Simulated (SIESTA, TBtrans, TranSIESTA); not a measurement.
# Transport through two K(100) faces with their outer planes 2.6 Å apart, first of a series, part 3 of 3

How does the conductance change along a series of junctions, the first being two K(100) faces with their outer planes 2.6 Å apart? The current runs along the third cell vector; the first and last atoms are layers of the leads.

SIESTA 5.4.2 and TBtrans 5.4.2; LDA, numerical atomic orbitals (DZP), PseudoDojo norm-conserving files converted to PSML; Green functions with half-infinite leads (the session's first sound run).

So far, transmission at the Fermi level: step 4 (transmission at zero bias, case gap 2.6 Å) 1.21; step 6 (another cell, case gap 3.1 Å) 1.17; step 8 (another cell, case gap 3.6 Å) 1.03.

## Step 9: The junction at zero bias, case gap 4.1 Å

This step: LDA, numerical atomic orbitals (DZP), PseudoDojo norm-conserving files converted to PSML; periodic run of the junction (SIESTA 5.4.2).

Changed here: gap 4.1 Å.

Contents of DEV.fdf:

```
SystemLabel DEV
NumberOfAtoms 12
NumberOfSpecies 1
%block ChemicalSpeciesLabel
  1 19 K
%endblock ChemicalSpeciesLabel
LatticeConstant 1.0 Ang
%block LatticeVectors
  5.280000 0.000000 0.000000
  0.000000 5.280000 0.000000
  0.000000 0.000000 33.140000
%endblock LatticeVectors
AtomicCoordinatesFormat Ang
%block AtomicCoordinatesAndAtomicSpecies
  0.000000 0.000000 1.320000 1
  2.640000 2.640000 3.960000 1
  0.000000 0.000000 6.600000 1
  2.640000 2.640000 9.240000 1
  0.000000 0.000000 11.880000 1
  2.640000 2.640000 14.520000 1
  0.000000 0.000000 18.620000 1
  2.640000 2.640000 21.260000 1
  0.000000 0.000000 23.900000 1
  2.640000 2.640000 26.540000 1
  0.000000 0.000000 29.180000 1
  2.640000 2.640000 31.820000 1
%endblock AtomicCoordinatesAndAtomicSpecies
XC.Functional LDA
XC.Authors PW92
PAO.BasisSize DZP
PAO.EnergyShift 0.01 Ry
PAO.SplitNorm 0.15
Mesh.Cutoff 300 Ry
ElectronicTemperature 300 K
Spin non-polarized
MaxSCFIterations 200
SCF.MustConverge true
SCF.DM.Tolerance 0.0001
SCF.H.Tolerance 0.001 eV
SCF.Mixer.Method Pulay
SCF.Mixer.Weight 0.05
SCF.Mixer.History 10
WriteMullikenPop 1
%block kgrid.MonkhorstPack
  6 0 0 0.0
  0 6 0 0.0
  0 0 2 0.0
%endblock kgrid.MonkhorstPack
%block TS.Elecs
  Left
  Right
%endblock TS.Elecs
%block TS.Elec.Left
  HS ELEC.TSHS
  chemical-potential Left
  semi-inf-direction -A3
  electrode-position 1
  bulk true
  Eta 0.0001 eV
  Out-of-core true
  tbt.Out-of-core false
%endblock TS.Elec.Left
%block TS.Elec.Right
  HS ELEC.TSHS
  chemical-potential Right
  semi-inf-direction +A3
  electrode-position end -1
  bulk true
  Eta 0.0001 eV
  Out-of-core true
  tbt.Out-of-core false
%endblock TS.Elec.Right
%block TS.ChemPots
  Left
  Right
%endblock TS.ChemPots
%block TS.ChemPot.Left
  mu V/2
  contour.eq
    begin
      C-Left
      T-Left
    end
%endblock TS.ChemPot.Left
%block TS.Contour.C-Left
  part circle
  from -60.0 eV + V/2 to -10 kT + V/2
  points 40
  method g-legendre
%endblock TS.Contour.C-Left
%block TS.Contour.T-Left
  part tail
  from prev to inf
  points 10
  method g-fermi
%endblock TS.Contour.T-Left
%block TS.ChemPot.Right
  mu -V/2
  contour.eq
    begin
      C-Right
      T-Right
    end
%endblock TS.ChemPot.Right
%block TS.Contour.C-Right
  part circle
  from -60.0 eV - V/2 to -10 kT - V/2
  points 40
  method g-legendre
%endblock TS.Contour.C-Right
%block TS.Contour.T-Right
  part tail
  from prev to inf
  points 10
  method g-fermi
%endblock TS.Contour.T-Right
TS.Elecs.Neglect.Principal true
TS.Contours.Eq.Pole 2.5 eV
%block TS.Contours.nEq
  neq
%endblock TS.Contours.nEq
%block TS.Contour.nEq.neq
  part line
  from -|V|/2 - 5 kT to |V|/2 + 5 kT
  delta 0.02 eV
  method mid-rule
%endblock TS.Contour.nEq.neq
Diag.ParallelOverK true
SaveElectrostaticPotential true
DM.UseSaveDM true
SolutionMethod diagon
TS.HS.Save true
```

On the command line:

```bash
> OMP_NUM_THREADS=1 mpirun -n 2 siesta DEV.fdf > s3.scf0.out
```

Log:

```text
[...]
initatomlists: Number of atoms, orbitals, and projectors:     12   108   216
siesta: k-grid: Number of k-points = 46
Attempting to read DM from file... Failed...
InitMesh: MESH = 60 x 60 x 360 = 1296000
[...]
iscf     Eharris(eV)        E_KS(eV)     FreeEng(eV)     dDmax    Ef(eV) dHmax(eV)
[...]
scf:   13    -9761.636013    -9761.635576    -9761.661731  0.001075 -2.781055  0.050551
   scf:   14    -9761.635656    -9761.635620    -9761.661785  0.000212 -2.781183  0.037025
   scf:   15    -9761.635681    -9761.635668    -9761.661849  0.000255 -2.781325  0.011286
   scf:   16    -9761.635659    -9761.635666    -9761.661854  0.000099 -2.781347  0.000137
[...]
SCF Convergence by DM+H criterion
max |DM_out - DM_in|         :     0.0000992372
max |H_out - H_in|      (eV) :     0.0001366009
SCF cycle converged after 16 iterations
siesta:         Total =   -9761.635666
siesta:         Fermi =      -2.781347
Job completed
```

It took 25 s on 2 MPI ranks of Arm Neoverse V1, shared host; peak memory 0.7 GiB.

Counted from each run's Fermi level, the end layer's on-site energies lie 0.0083 eV from those of the bulk electrode, a small step on average.

## Step 10: T(E) at 0 V, case gap 4.1 Å

This step: LDA, numerical atomic orbitals (DZP), PseudoDojo norm-conserving files converted to PSML; Hamiltonian of the periodic cell between leads' self-energies (TBtrans 5.4.2).

Contents of TBT.fdf:

```
TS.Voltage 0 eV
TBT.HS DEV.TSHS
%block TBT.k
  10 0 0 0.0
  0 10 0 0.0
  0 0 1 0.0
%endblock TBT.k
%block TBT.Contour.line
  from -1.02 eV to 1.02 eV
  delta 0.04 eV
  method mid-rule
%endblock TBT.Contour.line
TBT.T.Bulk true
TBT.DOS.Gf true
TBT.T.Eig 0
TBT.Elecs.Eta 0.0001 eV
%include DEV.fdf
```

On the command line:

```bash
> OMP_NUM_THREADS=1 mpirun -n 2 tbtrans TBT.fdf > s3.tbt0.out
```

Log:

```text
[set-up: chosen lines alone; mixer, timer, moment and ruler lines and repeats of a warning are left out throughout]
                           *  WELCOME TO TBtrans  *
reinit: Reading from file TBT.fdf
reinit: System Label: DEV
tbt: Number of transport k-points = 52
tbt: Electronic temperature (reference)             =  300.0000 K
tbt: No applied bias
tbt:           >> Electrodes <<
tbt: >> Left
tbt:   Chemical shift                               =    0.000000 eV
tbt:   Electronic temperature                       =  300.000000 K
[...]
tbt:   Chemical shift                               =    0.000000 eV
tbt:   Electronic temperature                       =  300.000000 K
tbt:   Electrode self-energy imaginary Eta          =  0.1000E-03 eV
ts:              >> TBtrans contour <<
 Left principal cell is perfect!
 Right principal cell is perfect!
Region (4): [A]-device
  [ 5 -- 8 ]
  [ 1 -- 4 ]
  [ 5 -- 7 ]
  [ 9 -- 12 ]
  [ 6 -- 8 ]
Region (2): [TRI] device region
tbt: [memory] sum of electrode and sparse: 811.711 kB
tbt: Estimated file size of DEV.TBT.nc: 1.127 MB
[...]
Currents (ensure entire Fermi function window):
Left -> Right, V [V] / I [A]:  0.00000     V /  0.00000     A
Left -> Right, V [V] / P [W]:  0.00000     V /  0.00000     W
```

The job ended after 9 s (2 MPI ranks; peak memory 0.19 GiB).

One spin. The transmission by energy, zero at the Fermi level:

```
energy (eV)  transmission
     -1.000         0.362
     -0.960         0.383
     -0.880         0.419
     -0.840         0.435
     -0.800         0.451
     -0.720         0.483
     -0.680         0.504
     -0.640         0.530
     -0.560         0.575
     -0.520         0.594
     -0.440         0.640
     -0.400         0.661
     -0.360         0.680
     -0.280         0.718
     -0.240         0.736
     -0.200         0.758
     -0.120         0.798
     -0.080         0.819
     -0.040         0.843
      0.000         0.867
      0.040         0.889
      0.080         0.909
      0.120         0.931
      0.200         0.980
      0.240          1.00
      0.280          1.03
      0.360          1.07
      0.400          1.09
      0.440          1.11
      0.520          1.15
      0.560          1.17
      0.640          1.17
      0.680          1.22
      0.720          1.26
      0.760          1.28
      0.800          1.17
      0.840          1.26
      0.880          1.35
      0.960          1.27
      1.000          1.34
```

The conductance is 0.866 G0, 28 % under that of the case gap 2.6 Å. Per area that is a resistance of 0.00416 Ω µm², or 1.17 fΩ m² once the contact resistance of the lead's 1.203 channels (thermal mean) is taken off.

## Step 11: The junction at zero bias, case gap 4.6 Å

This step: LDA, numerical atomic orbitals (DZP), PseudoDojo norm-conserving files converted to PSML; periodic run of the junction (SIESTA 5.4.2).

Changed here: gap 4.6 Å.

DEV.fdf, as its differences from that of step 9:

```diff
@@ -10,3 +10,3 @@
   0.000000 5.280000 0.000000
-  0.000000 0.000000 33.140000
+  0.000000 0.000000 33.640000
 %endblock LatticeVectors
@@ -20,8 +20,8 @@
   2.640000 2.640000 14.520000 1
-  0.000000 0.000000 18.620000 1
-  2.640000 2.640000 21.260000 1
-  0.000000 0.000000 23.900000 1
-  2.640000 2.640000 26.540000 1
-  0.000000 0.000000 29.180000 1
-  2.640000 2.640000 31.820000 1
+  0.000000 0.000000 19.120000 1
+  2.640000 2.640000 21.760000 1
+  0.000000 0.000000 24.400000 1
+  2.640000 2.640000 27.040000 1
+  0.000000 0.000000 29.680000 1
+  2.640000 2.640000 32.320000 1
 %endblock AtomicCoordinatesAndAtomicSpecies
```

On the command line:

```bash
> OMP_NUM_THREADS=1 mpirun -n 2 siesta DEV.fdf > s4.scf0.out
```

Log:

```text
[...]
initatomlists: Number of atoms, orbitals, and projectors:     12   108   216
siesta: k-grid: Number of k-points = 46
Attempting to read DM from file... Failed...
InitMesh: MESH = 60 x 60 x 360 = 1296000
[...]
iscf     Eharris(eV)        E_KS(eV)     FreeEng(eV)     dDmax    Ef(eV) dHmax(eV)
[...]
scf:   15    -9761.548900    -9761.548881    -9761.573445  0.000101 -2.772940  0.029368
   scf:   16    -9761.548825    -9761.548856    -9761.573408  0.000111 -2.772930  0.041303
   scf:   17    -9761.548862    -9761.548894    -9761.573483  0.000340 -2.773026  0.000754
   scf:   18    -9761.548892    -9761.548893    -9761.573483  0.000011 -2.773031  0.000455
[...]
SCF Convergence by DM+H criterion
max |DM_out - DM_in|         :     0.0000112961
max |H_out - H_in|      (eV) :     0.0004549376
SCF cycle converged after 18 iterations
siesta:         Total =   -9761.548893
siesta:         Fermi =      -2.773031
Job completed
```

Run time: 28 s. Hardware: 2 MPI ranks; peak memory 0.7 GiB.

Counted from each run's Fermi level, the end layer's on-site energies lie 0.011 eV from those of the bulk electrode, a small step on average.

## Step 12: Transmission at zero bias, case gap 4.6 Å

This step: LDA, numerical atomic orbitals (DZP), PseudoDojo norm-conserving files converted to PSML; Hamiltonian of the periodic cell between leads' self-energies (TBtrans 5.4.2).

TBT.fdf is that of step 10.

On the command line:

```bash
> OMP_NUM_THREADS=1 mpirun -n 2 tbtrans TBT.fdf > s4.tbt0.out
```

Log:

```text
[set-up: chosen lines alone; mixer, timer, moment and ruler lines and repeats of a warning are left out throughout]
                           *  WELCOME TO TBtrans  *
reinit: Reading from file TBT.fdf
reinit: System Label: DEV
tbt: Number of transport k-points = 52
tbt: Electronic temperature (reference)             =  300.0000 K
tbt: No applied bias
tbt:           >> Electrodes <<
tbt: >> Left
tbt:   Chemical shift                               =    0.000000 eV
tbt:   Electronic temperature                       =  300.000000 K
[...]
tbt:   Chemical shift                               =    0.000000 eV
tbt:   Electronic temperature                       =  300.000000 K
tbt:   Electrode self-energy imaginary Eta          =  0.1000E-03 eV
ts:              >> TBtrans contour <<
 Left principal cell is perfect!
 Right principal cell is perfect!
Region (4): [A]-device
  [ 5 -- 8 ]
  [ 1 -- 4 ]
  [ 5 -- 7 ]
  [ 9 -- 12 ]
  [ 6 -- 8 ]
Region (3): [TRI] device region
tbt: [memory] sum of electrode and sparse: 806.945 kB
tbt: Estimated file size of DEV.TBT.nc: 1.127 MB
[...]
Currents (ensure entire Fermi function window):
Left -> Right, V [V] / I [A]:  0.00000     V /  0.00000     A
Left -> Right, V [V] / P [W]:  0.00000     V /  0.00000     W
```

Elapsed: 9.2 s, on 2 MPI ranks; peak memory 0.19 GiB.

One spin. The transmission by energy, zero at the Fermi level:

energy (eV), transmission and a bar from the least value:
```
   -1.000       0.25 
   -0.960       0.26 #
   -0.880       0.29 ##
   -0.840       0.31 ##
   -0.800       0.32 ##
   -0.720       0.36 ###
   -0.680       0.37 ####
   -0.640       0.39 #####
   -0.560       0.43 ######
   -0.520       0.45 ######
   -0.440       0.49 ########
   -0.400       0.51 ########
   -0.360       0.53 #########
   -0.280       0.56 ##########
   -0.240       0.58 ###########
   -0.200       0.60 ###########
   -0.120       0.64 #############
   -0.080       0.66 #############
   -0.040       0.68 ##############
    0.000       0.71 ###############
    0.040       0.73 ###############
    0.080       0.75 ################
    0.120       0.77 #################
    0.200       0.81 ##################
    0.240       0.84 ###################
    0.280       0.86 ####################
    0.360       0.90 #####################
    0.400       0.92 ######################
    0.440       0.94 ######################
    0.520       0.98 ########################
    0.560       1.01 ########################
    0.640       1.01 #########################
    0.680       1.06 ##########################
    0.720       1.09 ###########################
    0.760       1.11 ############################
    0.800       1.02 #########################
    0.840       1.10 ###########################
    0.880       1.18 ##############################
    0.960       1.11 ############################
    1.000       1.18 ##############################
```

The conductance is 0.705 G0, 0.59 times that of the case gap 2.6 Å. Per area that is a resistance of 0.00511 Ω µm², or 2.12 fΩ m² once the contact resistance of the lead's 1.203 channels (thermal mean) is taken off.

## Step 13: The junction at zero bias, case gap 5.2 Å

This step: LDA, numerical atomic orbitals (DZP), PseudoDojo norm-conserving files converted to PSML; periodic run of the junction (SIESTA 5.4.2).

Changed here: gap 5.2 Å.

DEV.fdf, as its differences from that of step 11:

```diff
@@ -10,3 +10,3 @@
   0.000000 5.280000 0.000000
-  0.000000 0.000000 33.640000
+  0.000000 0.000000 34.240000
 %endblock LatticeVectors
@@ -20,8 +20,8 @@
   2.640000 2.640000 14.520000 1
-  0.000000 0.000000 19.120000 1
-  2.640000 2.640000 21.760000 1
-  0.000000 0.000000 24.400000 1
-  2.640000 2.640000 27.040000 1
-  0.000000 0.000000 29.680000 1
-  2.640000 2.640000 32.320000 1
+  0.000000 0.000000 19.720000 1
+  2.640000 2.640000 22.360000 1
+  0.000000 0.000000 25.000000 1
+  2.640000 2.640000 27.640000 1
+  0.000000 0.000000 30.280000 1
+  2.640000 2.640000 32.920000 1
 %endblock AtomicCoordinatesAndAtomicSpecies
```

On the command line:

```bash
> OMP_NUM_THREADS=1 mpirun -n 2 siesta DEV.fdf > s5.scf0.out
```

Log:

```text
[...]
initatomlists: Number of atoms, orbitals, and projectors:     12   108   216
siesta: k-grid: Number of k-points = 46
Attempting to read DM from file... Failed...
InitMesh: MESH = 60 x 60 x 360 = 1296000
[...]
iscf     Eharris(eV)        E_KS(eV)     FreeEng(eV)     dDmax    Ef(eV) dHmax(eV)
[...]
scf:   14    -9761.464072    -9761.464077    -9761.486978  0.000663 -2.759153  0.014692
   scf:   15    -9761.464077    -9761.464077    -9761.486979  0.000024 -2.759193  0.014693
   scf:   16    -9761.464050    -9761.464069    -9761.486988  0.000140 -2.759248  0.001217
   scf:   17    -9761.464071    -9761.464070    -9761.486988  0.000011 -2.759247  0.000016
[...]
SCF Convergence by DM+H criterion
max |DM_out - DM_in|         :     0.0000111904
max |H_out - H_in|      (eV) :     0.0000162414
SCF cycle converged after 17 iterations
siesta:         Total =   -9761.464070
siesta:         Fermi =      -2.759247
Job completed
```

Elapsed: 26 s, on 2 MPI ranks; peak memory 0.7 GiB.

Counted from each run's Fermi level, the end layer's on-site energies lie 0.010 eV from those of the bulk electrode, a small step on average.

## Step 14: T(E) at 0 V, case gap 5.2 Å

This step: LDA, numerical atomic orbitals (DZP), PseudoDojo norm-conserving files converted to PSML; Hamiltonian of the periodic cell between leads' self-energies (TBtrans 5.4.2).

TBT.fdf is that of step 12.

On the command line:

```bash
> OMP_NUM_THREADS=1 mpirun -n 2 tbtrans TBT.fdf > s5.tbt0.out
```

Log:

```text
[set-up: chosen lines alone; mixer, timer, moment and ruler lines and repeats of a warning are left out throughout]
                           *  WELCOME TO TBtrans  *
reinit: Reading from file TBT.fdf
reinit: System Label: DEV
tbt: Number of transport k-points = 52
tbt: Electronic temperature (reference)             =  300.0000 K
tbt: No applied bias
tbt:           >> Electrodes <<
tbt: >> Left
tbt:   Chemical shift                               =    0.000000 eV
tbt:   Electronic temperature                       =  300.000000 K
[...]
tbt:   Chemical shift                               =    0.000000 eV
tbt:   Electronic temperature                       =  300.000000 K
tbt:   Electrode self-energy imaginary Eta          =  0.1000E-03 eV
ts:              >> TBtrans contour <<
 Left principal cell is perfect!
 Right principal cell is perfect!
Region (4): [A]-device
  [ 5 -- 8 ]
  [ 1 -- 4 ]
  [ 5 -- 6 ]
  [ 9 -- 12 ]
  [ 7 -- 8 ]
Region (3): [TRI] device region
tbt: [memory] sum of electrode and sparse: 787.023 kB
tbt: Estimated file size of DEV.TBT.nc: 1.127 MB
[...]
Currents (ensure entire Fermi function window):
Left -> Right, V [V] / I [A]:  0.00000     V /  0.00000     A
Left -> Right, V [V] / P [W]:  0.00000     V /  0.00000     W
```

The job ended after 9.2 s (2 MPI ranks; peak memory 0.2 GiB).

One spin. Table of transmission by energy, zero at the Fermi level:

```
energy (eV)  transmission
     -1.000         0.143
     -0.920         0.165
     -0.800         0.200
     -0.720         0.224
     -0.600         0.267
     -0.520         0.298
     -0.440         0.330
     -0.320         0.379
     -0.240         0.413
     -0.160         0.449
     -0.040         0.504
      0.000         0.523
      0.040         0.542
      0.160         0.601
      0.240         0.642
      0.320         0.683
      0.440         0.745
      0.520         0.786
      0.600         0.825
      0.720         0.894
      0.760         0.912
      0.800         0.843
      0.920         0.912
      1.000         0.986
```

The conductance is 0.523 G0, 0.44 times that of the case gap 2.6 Å. Per area that is a resistance of 0.00688 Ω µm², or 3.89 fΩ m² once the contact resistance of the lead's 1.203 channels (thermal mean) is taken off.

## Step 15: Side by side

Results by setting:

```
     case  conductance (G₀)  thermopower (μV/K)
gap 2.6 Å             1.200              -2.925
gap 3.1 Å             1.157              -3.377
gap 3.6 Å             1.023              -4.274
gap 4.1 Å            0.8657              -4.775
gap 4.6 Å            0.7048              -5.502
gap 5.2 Å            0.5230              -6.738
```

The runs together. The transmission by energy, zero at the Fermi level:

```
energy (eV)  gap 2.6 Å  gap 3.1 Å  gap 3.6 Å  gap 4.1 Å  gap 4.6 Å  gap 5.2 Å
     -1.000      0.684      0.631      0.495      0.362      0.247      0.143
     -0.840      0.690      0.663      0.567      0.435      0.310      0.188
     -0.720      0.797      0.735      0.610      0.483      0.355      0.224
     -0.560      0.889      0.853      0.727      0.575      0.431      0.282
     -0.440      0.968      0.928      0.796      0.640      0.489      0.330
     -0.280       1.01      0.976      0.866      0.718      0.565      0.396
     -0.160       1.09       1.05      0.928      0.778      0.623      0.449
      0.000       1.21       1.17       1.03      0.867      0.705      0.523
      0.160       1.34       1.26       1.12      0.955      0.790      0.601
      0.280       1.37       1.33       1.19       1.03      0.857      0.663
      0.440       1.45       1.41       1.27       1.11      0.943      0.745
      0.560       1.45       1.42       1.32       1.17       1.01      0.806
      0.720       1.61       1.56       1.42       1.26       1.09      0.894
      0.760       1.67       1.59       1.44       1.28       1.11      0.912
      0.840       1.68       1.60       1.42       1.26       1.10      0.909
      0.880       1.77       1.71       1.53       1.35       1.18      0.975
      1.000       1.77       1.67       1.51       1.34       1.18      0.986
```

## Step 16: Trend over the series

This step: conductance over a series of junctions (SIESTA post-processed).

The members are gathered to read the trend.

The conductance by gap:

```
gap (Å)  conductance (G0 = 2e²/h, a cell)
   2.60                              1.20
   3.10                              1.16
   3.60                              1.02
   4.10                             0.866
   4.60                             0.705
   5.20                             0.523
```

## Step 17: Summary of results

| Property | Result |
| --- | --- |
| conductance, gap 2.6 Å | 1.20 G₀ |
| conductance, gap 5.2 Å | 0.523 G₀ |

The conductance goes from 1.20 to 0.523 G0 as the gap goes from 2.6 to 5.2 Å, falling at every step. Even the widest spacing passes over 30 % of the lead's channels, so this range is contact, not tunnelling. In the case gap 2.6 Å the junction passes 100 % of what the lead's channels allow, close to ballistic. The geometry stands as built, unrelaxed. The transverse mesh and the energy step were not refined, so the conductance is not shown to be converged. Of the session's 22 records, 8 are not shown: repeated electrode runs and relaxations, cycles of the same form as earlier ones, some side tests of settings, or summaries that rest on unsound runs.

[Logs are printed without paths, hosts, clocks, repeated set-up lines and the standing remarks that a program may print on its own settings, such as how far it seeks lower states.]

[Hosts, paths, dates, database ids (printed as entryN), source tags and the programs' standing remarks are cut or masked in the printed files.]

[The hand estimate by Mott's formula is printed only where it lies within 25 % of the full integral.]
